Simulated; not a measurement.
# Simulated XPS, UPS and emission spectra of Ca2Al9Ir3, part 3 of 4

Wanted: projected DOS of Ca2Al9Ir3, weighted into photoemission and X-ray emission spectra, at several levels of theory. Spin–orbit coupling is left out of the bands throughout.

DFT, PBEsol, plane-wave PAW, default files, scalar-relativistic (the session's first sound run).

So far. Step 2 (Self-consistent run, DOS and bands): At the Fermi level the DOS is 9.31 states/eV a cell, and on the broadened curves Al 3p holds 60 % of the total there.

## Step 4: With RPBE

This step: DFT, RPBE, plane-wave PAW, default files, scalar-relativistic.

The run is repeated with RPBE on the same cell, to see how much the levels hang on the functional.

input.yaml reads:

```yaml
crystal:
  lattice:
    - [6.4775, -3.7917, 0.0]
    - [6.4775, 3.7917, 0.0]
    - [0.0, 0.0, 9.6175]
  atoms:
    - { symbol: Ir, position: [0.0, 0.0, 0.5] }
    - { symbol: Ir, position: [0.0, 0.0, 0.0] }
    - { symbol: Ir, position: [0.32879, 0.32879, 0.5] }
    - { symbol: Ir, position: [0.67121, 0.67121, 0.0] }
    - { symbol: Ir, position: [0.67121, 0.67121, 0.5] }
    - { symbol: Ir, position: [0.32879, 0.32879, 0.0] }
    - { symbol: Ca, position: [0.32819, 0.99419, 0.25] }
    - { symbol: Ca, position: [0.67181, 0.00581, 0.75] }
    - { symbol: Ca, position: [0.99419, 0.32819, 0.75] }
    - { symbol: Ca, position: [0.00581, 0.67181, 0.25] }
    - { symbol: Al, position: [0.1295, 0.8705, 0.75] }
    - { symbol: Al, position: [0.8705, 0.1295, 0.25] }
    - { symbol: Al, position: [0.6648, 0.3352, 0.9547] }
    - { symbol: Al, position: [0.3352, 0.6648, 0.4547] }
    - { symbol: Al, position: [0.3352, 0.6648, 0.0453] }
    - { symbol: Al, position: [0.6648, 0.3352, 0.5453] }
    - { symbol: Al, position: [0.4529, 0.3347, 0.25] }
    - { symbol: Al, position: [0.5471, 0.6653, 0.75] }
    - { symbol: Al, position: [0.3347, 0.4529, 0.75] }
    - { symbol: Al, position: [0.6653, 0.5471, 0.25] }
    - { symbol: Al, position: [0.33502, 0.99902, 0.5696] }
    - { symbol: Al, position: [0.66498, 0.00098, 0.0696] }
    - { symbol: Al, position: [0.99902, 0.33502, 0.4304] }
    - { symbol: Al, position: [0.00098, 0.66498, 0.9304] }
    - { symbol: Al, position: [0.66498, 0.00098, 0.4304] }
    - { symbol: Al, position: [0.33502, 0.99902, 0.9304] }
    - { symbol: Al, position: [0.00098, 0.66498, 0.5696] }
    - { symbol: Al, position: [0.99902, 0.33502, 0.0696] }
kpoints:
  mp_grid: { grid: [6, 6, 4] }
  band_path:
    path:
      - [[0.0, 0.0, 0.0], [0.5, 0.5, 0.0], [0.335663, 0.664337, 0.0]]
      - [[-0.335663, 0.335663, 0.0], [0.0, 0.0, 0.0], [0.0, 0.0, 0.5], [-0.335663, 0.335663, 0.5]]
      - [[0.335663, 0.664337, 0.5], [0.5, 0.5, 0.5], [0.5, 0.5, 0.0]]
      - [[0.0, 0.0, 0.0], [0.0, 0.5, 0.0], [0.0, 0.5, 0.5]]
    npoints: 6
scf:
  occupations: { method: fermi_dirac, width: 0.05 }
  n_extra_bands: 40
hamiltonian:
  xc: rpbe
  pseudopotentials: { kind: paw }
output:
  forces: true
  stress: true
  dos:
    projected:
      site_lists:
        Ir1: [0, 1]
        Ir3: [2, 3, 4, 5]
        Ca7: [6, 7, 8, 9]
        Al11: [10, 11]
        Al13: [12, 13, 14, 15]
        Al17: [16, 17, 18, 19]
        Al21: [20, 21, 22, 23, 24, 25, 26, 27]
    de: 0.05
    e_range: [-28, 12]
    nscf_kmesh: { grid: [8, 8, 6] }
  fatbands: true
```

The run is started by

```sh
$ dft run input.yaml --threads 4 --pin off --max-ram 8192MiB --backend cpu --events-out ev --progress --plain --runs-dir out
```

Numbers of over 12 decimals in the logs are rounded to 6 here.

Log:

```text
[...]
Crystal: 28 atoms, lattice volume = 472.426 Å³
Basis set: ecut = 420 eV, 9253 PW (Γ), exchange–correlation on 108×108×144 points (8 copies of the dense FFT grid, shifted against one another)
Bands: 138, of which v1, the nominal top of the filled ones, is band 98 counted from 1 (97 counted from 0)
Symmetry: 8 space group operations
[...]
k-points: 39 of 144
[...]
SCF iter   1: F=—  HF=-88725.160470 eV  |F-HF|=—  |Δ(HF+E_count)|=         —  Δρ=3.78e-3  dr2=1.06e-1  ethr=1.77e-3  ⟨swp⟩=6.0  Hψ=22796  notcnv=0  defer=818
[...]
SCF iter   7: F=-88725.141821 eV  HF=-88725.141822 eV  |F-HF|=1.83e-8  |Δ(HF+E_count)|=   6.26e-8  Δρ=1.60e-6  dr2=2.94e-8  ethr=5.10e-11  ⟨swp⟩=13.6  Hψ=28984  notcnv=0
SCF 1 converged in 7 iterations: F = -88725.141821 eV  dr2 = 2.94e-8
[...]
SCF converged after 7 iterations
Free energy (F): -88725.141821 eV
[...]
Internal energy: -88725.065299 eV  (E = F + TS)
E sigma→0 (E₀):  -88725.103560 eV
Entropy (-TS):   -0.076522 eV (-2.733 meV/atom)
Fermi energy:    11.116042 eV
[...]
--- Forces (eV/Å), atoms counted from 1 ---
  atom   1  Ir    -0.00000000    -0.00000000     0.00000000
  atom   2  Ir     0.00000000    -0.00000000    -0.00000000
  atom   3  Ir    -0.07367209     0.00000000     0.00000000
  atom   4  Ir     0.07367209    -0.00000000     0.00000000
  atom   5  Ir     0.07367209    -0.00000000     0.00000000
  atom   6  Ir    -0.07367209     0.00000000     0.00000000
  atom   7  Ca    -0.02580174    -0.02711389     0.00000000
  atom   8  Ca     0.02580174     0.02711389     0.00000000
  atom   9  Ca    -0.02580174     0.02711389     0.00000000
  atom  10  Ca     0.02580174    -0.02711389     0.00000000
  atom  11  Al     0.00000000    -0.07928415     0.00000000
  atom  12  Al    -0.00000000     0.07928415     0.00000000
  atom  13  Al    -0.00000000    -0.11327504    -0.12932569
  atom  14  Al    -0.00000000     0.11327504    -0.12932569
  atom  15  Al     0.00000000     0.11327504     0.12932569
  atom  16  Al     0.00000000    -0.11327504     0.12932569
  atom  17  Al     0.11352206     0.01579088     0.00000000
  atom  18  Al    -0.11352206    -0.01579088     0.00000000
  atom  19  Al     0.11352206    -0.01579088     0.00000000
  atom  20  Al    -0.11352206     0.01579088     0.00000000
  atom  21  Al    -0.04385799    -0.02969654     0.15487169
  atom  22  Al     0.04385799     0.02969654     0.15487169
  atom  23  Al    -0.04385799     0.02969654    -0.15487169
  atom  24  Al     0.04385799    -0.02969654    -0.15487169
  atom  25  Al     0.04385799     0.02969654    -0.15487169
  atom  26  Al    -0.04385799    -0.02969654    -0.15487169
  atom  27  Al     0.04385799    -0.02969654     0.15487169
  atom  28  Al    -0.04385799     0.02969654     0.15487169
  max |Σ_I F_I| component: 4.16e-17 eV/Å
--- Stress (GPa, compression-positive) ---
        4.544322      -0.000000      -0.000000
       -0.000000       4.503131      -0.000000
       -0.000000      -0.000000       3.958039
  P = ⅓ Tr σ = 4.3352 GPa (43.352 kbar)
--- Band table (eV; the first three rows and the last of 39) ---
  k-point 0: bands = [... 94 lower, 10.8695, 11.0528, 11.3372, 11.4314, 11.5942, 12.5990, 12.9125, 12.9982, ... 36 higher]
  k-point 1: bands = [... 94 lower, 10.6919, 10.7335, 11.5100, 11.5906, 11.6453, 12.3537, 12.5462, 12.5533, ... 36 higher]
  k-point 2: bands = [... 94 lower, 10.4856, 10.4856, 11.8898, 11.8898, 12.0022, 12.0022, 12.1687, 12.1687, ... 36 higher]
  k-point 38: bands = [... 94 lower, 10.5446, 10.5446, 11.0747, 11.0747, 11.2842, 11.2842, 11.4261, 11.4261, ... 36 higher]
```

Elapsed: 90 s, on 4 threads of INTEL XEON PLATINUM 8581C at 2.30GHz (Emerald Rapids), shared host; peak memory 3.2 GiB; 5.9 min of CPU time.

This step gave:

| Item | Value |
| --- | --- |
| free energy | -88725.1418 eV |
| energy at zero smearing | -88725.1036 eV |
| smearing term TS | 0.07652 eV |
| Fermi energy | 11.12 eV |
| pressure | 4.335 GPa |
| share of occupied states in no projected shell | 0.0193 of the occupied states in the window |
| DOS at the Fermi level | 9.248 states/eV/cell |

The electronic bands at the labelled points (eV, zero at the Fermi level; # counts the bands kept):

```csv
point,#55,#56,#57,#58,#59,#60,#61,#62
Γ,-0.24,-0.06,0.22,0.32,0.48,1.49,1.80,1.88
halfway,-0.43,-0.18,-0.15,0.19,0.38,0.42,0.91,1.07
Y,-0.70,-0.67,-0.54,-0.34,-0.25,0.15,0.40,0.68
halfway,-0.71,-0.64,-0.56,-0.34,-0.30,-0.01,0.15,0.39
F0,-0.66,-0.48,-0.43,-0.40,-0.39,-0.35,-0.24,0.11
jump to Δ0,-0.66,-0.48,-0.43,-0.40,-0.39,-0.35,-0.24,0.11
halfway,-0.58,-0.42,0.03,0.07,0.15,0.40,0.86,0.95
Γ,-0.24,-0.06,0.22,0.32,0.48,1.49,1.80,1.88
halfway,-0.42,-0.38,0.40,0.48,0.53,1.24,1.43,1.44
Z,-0.63,-0.63,0.78,0.78,0.89,0.89,1.05,1.05
halfway,-0.50,-0.50,-0.14,-0.14,0.44,0.44,0.78,0.78
B0,-0.62,-0.62,-0.39,-0.39,-0.31,-0.31,0.09,0.09
jump to G0,-0.62,-0.62,-0.39,-0.39,-0.31,-0.31,0.09,0.09
halfway,-0.55,-0.55,-0.23,-0.23,-0.04,-0.04,0.22,0.22
T,-0.57,-0.57,-0.04,-0.04,0.17,0.17,0.31,0.31
halfway,-0.74,-0.46,-0.31,-0.15,-0.04,0.01,0.39,0.56
Y,-0.70,-0.67,-0.54,-0.34,-0.25,0.15,0.40,0.68
jump to Γ,-0.24,-0.06,0.22,0.32,0.48,1.49,1.80,1.88
halfway,-0.59,-0.37,0.07,0.29,0.42,0.46,0.94,1.08
S,-0.90,-0.68,-0.65,-0.34,-0.23,0.04,0.53,0.80
halfway,-0.73,-0.50,-0.37,-0.22,-0.04,0.02,0.50,0.66
R,-0.62,-0.62,-0.01,-0.01,0.20,0.20,0.38,0.38
```

Of the projections kept (Ir s, Ir d, Ca s, Al s, Al p, not projected), the largest for each band there; the rest of the weight can lie on other orbitals:

```
point        #55        #56        #57        #58        #59        #60        #61        #62
    Γ  Al p 0.81  Al p 0.76  Al p 0.57  Al p 0.66  Al p 0.70  Al s 0.45  Al p 0.53  Al p 0.61
    Y  Al p 0.67  Al p 0.39  Al p 0.64  Al p 0.44  Al p 0.65  Al p 0.58  Al p 0.47  Al p 0.56
   F0  Al p 0.62  Al p 0.72  Al p 0.66  Al p 0.68  Al p 0.68  Al p 0.55  Al p 0.39  Al p 0.29
   Δ0  Al p 0.62  Al p 0.72  Al p 0.66  Al p 0.68  Al p 0.68  Al p 0.55  Al p 0.39  Al p 0.29
    Γ  Al p 0.81  Al p 0.76  Al p 0.57  Al p 0.66  Al p 0.70  Al s 0.45  Al p 0.53  Al p 0.61
    Z  Al p 0.52  Al p 0.52  Al p 0.60  Al p 0.60  Al p 0.67  Al p 0.67  Al p 0.56  Al p 0.56
```

Side by side:

| quantity | this run | base run | difference |
| --- | --- | --- | --- |
| DOS at the Fermi level (states/eV/cell) | 9.2475 | 9.3115 | -0.0640 |

Of the bands kept, 5 cross the Fermi level on this path.

## Step 5: Norm-conserving files

This step: DFT, PBEsol, plane waves, norm-conserving files, scalar-relativistic.

Norm-conserving files need a higher cutoff and test the potentials from another side.

input.yaml: that of step 4 with these lines changed.

```diff
@@ -47,4 +47,4 @@
 hamiltonian:
-  xc: rpbe
-  pseudopotentials: { kind: paw }
+  xc: pbesol
+  pseudopotentials: { kind: nc }
 output:
```

Log:

```text
[...]
Crystal: 28 atoms, lattice volume = 472.426 Å³
Basis set: ecut = 925.187132 eV, 30229 PW (Γ), exchange–correlation on 150×150×192 points (8 copies of the dense FFT grid, shifted against one another)
Bands: 138, of which v1, the nominal top of the filled ones, is band 98 counted from 1 (97 counted from 0)
Symmetry: 8 space group operations
[...]
k-points: 39 of 144
[...]
SCF iter   1: F=—  HF=-24128.286396 eV  |F-HF|=—  |Δ(HF+E_count)|=         —  Δρ=8.49e-2  dr2=6.70e1  ethr=3.10e-3  ⟨swp⟩=11.0  Hψ=34751  notcnv=0  defer=570
[...]
SCF iter  10: F=-24116.930625 eV  HF=-24116.930625 eV  |F-HF|=9.28e-9  |Δ(HF+E_count)|=   1.05e-7  Δρ=1.50e-6  dr2=1.32e-8  ethr=5.10e-11  ⟨swp⟩=17.1  Hψ=38524  notcnv=0
SCF 1 converged in 10 iterations: F = -24116.930625 eV  dr2 = 1.32e-8
[...]
SCF converged after 10 iterations
Free energy (F): -24116.930625 eV
[...]
Internal energy: -24116.853989 eV  (E = F + TS)
E sigma→0 (E₀):  -24116.892307 eV
Entropy (-TS):   -0.076636 eV (-2.737 meV/atom)
Fermi energy:    10.934719 eV
[...]
--- Forces (eV/Å), atoms counted from 1 ---
  atom   1  Ir    -0.00000000     0.00000000     0.00000000
  atom   2  Ir    -0.00000000     0.00000000    -0.00000000
  atom   3  Ir    -0.00893286    -0.00000000    -0.00000000
  atom   4  Ir     0.00893286     0.00000000     0.00000000
  atom   5  Ir     0.00893286     0.00000000    -0.00000000
  atom   6  Ir    -0.00893286    -0.00000000     0.00000000
  atom   7  Ca    -0.01931950    -0.01496478     0.00000000
  atom   8  Ca     0.01931950     0.01496478     0.00000000
  atom   9  Ca    -0.01931950     0.01496478     0.00000000
  atom  10  Ca     0.01931950    -0.01496478     0.00000000
  atom  11  Al     0.00000000     0.03355074     0.00000000
  atom  12  Al    -0.00000000    -0.03355074     0.00000000
  atom  13  Al    -0.00000000    -0.13159142    -0.08952993
  atom  14  Al    -0.00000000     0.13159142    -0.08952993
  atom  15  Al     0.00000000     0.13159142     0.08952993
  atom  16  Al    -0.00000000    -0.13159142     0.08952993
  atom  17  Al     0.01305791     0.05893642     0.00000000
  atom  18  Al    -0.01305791    -0.05893642     0.00000000
  atom  19  Al     0.01305791    -0.05893642     0.00000000
  atom  20  Al    -0.01305791     0.05893642     0.00000000
  atom  21  Al    -0.02166197    -0.01155561     0.05568613
  atom  22  Al     0.02166197     0.01155561     0.05568613
  atom  23  Al    -0.02166197     0.01155561    -0.05568613
  atom  24  Al     0.02166197    -0.01155561    -0.05568613
  atom  25  Al     0.02166197     0.01155561    -0.05568613
  atom  26  Al    -0.02166197    -0.01155561    -0.05568613
  atom  27  Al     0.02166197    -0.01155561     0.05568613
  atom  28  Al    -0.02166197     0.01155561     0.05568613
  max |Σ_I F_I| component: 2.78e-17 eV/Å
--- Stress (GPa, compression-positive) ---
       -1.217301      -0.000000      -0.000000
       -0.000000      -1.305039      -0.000000
       -0.000000      -0.000000      -1.296658
  P = ⅓ Tr σ = -1.2730 GPa (-12.730 kbar)
--- Band table (eV; the first three rows and the last of 39) ---
  k-point 0: bands = [... 94 lower, 10.6862, 10.8694, 11.1524, 11.2379, 11.3995, 12.3799, 12.7262, 12.8172, ... 36 higher]
  k-point 1: bands = [... 94 lower, 10.5117, 10.5586, 11.3263, 11.3982, 11.4522, 12.1389, 12.3554, 12.3643, ... 36 higher]
  k-point 2: bands = [... 94 lower, 10.3180, 10.3180, 11.6976, 11.6976, 11.8113, 11.8113, 11.9744, 11.9744, ... 36 higher]
  k-point 38: bands = [... 94 lower, 10.3646, 10.3646, 10.8923, 10.8923, 11.1047, 11.1047, 11.2425, 11.2425, ... 36 higher]
```

Wall time 6 min (4 threads); peak memory 7.3 GiB; 22 min of CPU time.

Numbers from this step:

```yaml
free_energy: -24116.9306 eV
energy_at_zero_smearing: -24116.8923 eV
smearing_term_ts: 0.07664 eV
fermi_energy: 10.93 eV
pressure: -1.273 GPa
share_of_occupied_states_in_no_projected_shell: 0.0187 of the occupied states in the window
dos_at_the_fermi_level: 9.289 states/eV/cell
```

The electronic bands at the labelled points (eV, zero at the Fermi level; # counts the bands kept):

```
     point    #55    #56    #57    #58    #59    #60    #61   #62
         Γ  -0.25  -0.06   0.22   0.30   0.47   1.45   1.79  1.89
   halfway  -0.43  -0.17  -0.15   0.19   0.38   0.42   0.89  1.07
         Y  -0.69  -0.67  -0.54  -0.35  -0.25   0.15   0.40  0.68
   halfway  -0.70  -0.64  -0.55  -0.34  -0.29  -0.01   0.15  0.39
        F0  -0.65  -0.47  -0.43  -0.40  -0.39  -0.35  -0.24  0.10
jump to Δ0  -0.65  -0.47  -0.43  -0.40  -0.39  -0.35  -0.24  0.10
   halfway  -0.57  -0.42   0.03   0.07   0.15   0.40   0.84  0.95
         Γ  -0.25  -0.06   0.22   0.30   0.47   1.45   1.79  1.89
   halfway  -0.42  -0.37   0.39   0.47   0.52   1.21   1.42  1.43
         Z  -0.61  -0.61   0.77   0.77   0.88   0.88   1.04  1.04
   halfway  -0.50  -0.50  -0.15  -0.15   0.44   0.44   0.77  0.77
        B0  -0.61  -0.61  -0.39  -0.39  -0.31  -0.31   0.08  0.08
jump to G0  -0.61  -0.61  -0.39  -0.39  -0.31  -0.31   0.08  0.08
   halfway  -0.55  -0.55  -0.22  -0.22  -0.03  -0.03   0.22  0.22
         T  -0.57  -0.57  -0.04  -0.04   0.17   0.17   0.31  0.31
   halfway  -0.73  -0.46  -0.31  -0.15  -0.04   0.01   0.39  0.55
         Y  -0.69  -0.67  -0.54  -0.35  -0.25   0.15   0.40  0.68
 jump to Γ  -0.25  -0.06   0.22   0.30   0.47   1.45   1.79  1.89
   halfway  -0.58  -0.37   0.06   0.29   0.43   0.46   0.92  1.08
         S  -0.89  -0.69  -0.65  -0.33  -0.23   0.04   0.52  0.80
   halfway  -0.73  -0.50  -0.37  -0.22  -0.04   0.03   0.50  0.66
         R  -0.61  -0.61  -0.01  -0.01   0.20   0.20   0.37  0.37
```

Of the projections kept (Ir s, Ir d, Ca s, Al s, Al p, not projected), the largest for each band there; the rest of the weight can lie on other orbitals:

| point | #55 | #56 | #57 | #58 | #59 | #60 | #61 | #62 |
| --- | --- | --- | --- | --- | --- | --- | --- | --- |
| Γ | Al p 0.81 | Al p 0.76 | Al p 0.57 | Al p 0.66 | Al p 0.69 | Al s 0.45 | Al p 0.52 | Al p 0.60 |
| Y | Al p 0.67 | Al p 0.39 | Al p 0.64 | Al p 0.44 | Al p 0.65 | Al p 0.58 | Al p 0.46 | Al p 0.56 |
| F0 | Al p 0.62 | Al p 0.73 | Al p 0.66 | Al p 0.68 | Al p 0.69 | Al p 0.54 | Al p 0.39 | Al s 0.28 |
| Δ0 | Al p 0.62 | Al p 0.73 | Al p 0.66 | Al p 0.68 | Al p 0.69 | Al p 0.54 | Al p 0.39 | Al s 0.28 |
| Γ | Al p 0.81 | Al p 0.76 | Al p 0.57 | Al p 0.66 | Al p 0.69 | Al s 0.45 | Al p 0.52 | Al p 0.60 |
| Z | Al p 0.52 | Al p 0.52 | Al p 0.60 | Al p 0.60 | Al p 0.67 | Al p 0.67 | Al p 0.56 | Al p 0.56 |

Maxima picked by a test of local sharpness, so broad peaks and shoulders can be missing; peaks within 0.45 eV of a curve's cut are left out. Valence peaks, by row:

| photon energy (eV) | binding energy (eV) | height (% of the maximum within 13 eV) | main shell | its share (%) |
| --- | --- | --- | --- | --- |
| 21.2 | 2.65 | 100 | Ir 5d | 98.21 |
| 40.8 | 21.25 | 4.7 | Ca 3p | 97.43 |
| 40.8 | 2.65 | 100 | Ir 5d | 98.13 |
| 1487 | 21.25 | 23.61 | Ca 3p | 99.45 |
| 1487 | 2.65 | 100 | Ir 5d | 97.88 |
| 2984 | 21.25 | 12.94 | Ca 3p | 99.09 |
| 2984 | 2.65 | 100 | Ir 5d | 98.19 |
| 9252 | 21.25 | 6.743 | Ca 3p | 98.15 |
| 9252 | 2.65 | 100 | Ir 5d | 96.91 |

Spectra as before, but with a recipe of its own (widths, and in some runs the light), which changes peak heights and what is resolved: Gaussian 0.45 eV, Lorentzian 0.2 eV plus 0.08 times the binding energy, unpolarised light, analyser at 54.7°, Fermi edge at 300 K; some photon energies differ too.

Side by side:

| quantity | this run | base run | difference |
| --- | --- | --- | --- |
| DOS at the Fermi level (states/eV/cell) | 9.2885 | 9.3115 | -0.0230 |

(Part 3 of 4 ends here.)

[Logs are printed without paths, hosts, clocks, repeated set-up lines and the standing remarks that a program may print on its own settings, such as how far it seeks lower states.]

[Hosts, paths, dates, database ids (printed as entryN), source tags and the programs' standing remarks are cut or masked in the printed files.]

[Maps of the electrostatic potential energy from the program leave out the sawtooth potential of an applied field or a dipole correction, so their vacuum need not be flat; work functions include it.]

[Peak lists hold at most the 14 tallest peaks of each spectrum; further lines can be left out.]
